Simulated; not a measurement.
# Calculated records

BeCo3B: relaxing a made-up structure. It takes space group Pm-3m (No. 221, cubic). Conventional cell: a = 3.712 Å, b = 3.712 Å, c = 3.712 Å, α = 90.00°, β = 90.00°, γ = 90.00°. Nearest to Co lie 2 B at 1.86 Å and 4 Be at 2.62 Å and 8 Co at 2.62 Å. B has 6 Co at 1.86 Å nearest. Be has 12 Co at 2.62 Å nearest. Farther neighbours are not listed. The calculation used DFT, PBE, plane-wave PAW, files of the set soft_1, scalar-relativistic, ferromagnetic start, cell and ions relaxed at zero pressure; PAW set soft_1, with cutoff 420 eV, 8×8×8 k-mesh, Fermi-Dirac occupations, smearing width 0.05 eV, collinear spin, PAW set soft 1, starting moments 2 2 2 0 0 μB. The space group, relaxed is Pm-3m and the conventional cell is a = 3.712, b = 3.712, c = 3.712 Å; α = 90.0°, β = 90.0°, γ = 90.0°. The volume per atom is 10.23 Å³ (guess 7.61) and the total moment is 2.06 μB in the cell of 5 atoms. It took 1 run, 19 s in all on 4 threads of Arm Neoverse V2, shared host (the runs of this entry). BeCo3B relaxes to Pm-3m with a = 3.712, b = 3.712 and c = 3.712 Å. The guessed volume was 26 % too small. The run is spin-polarised, with a total moment of -2.06 μB a cell (absolute 2.60). The program's warnings: seeded moment not kept.

[Hosts, paths, dates, database ids (printed as entryN), source tags and the programs' standing remarks are cut or masked in the printed files.]
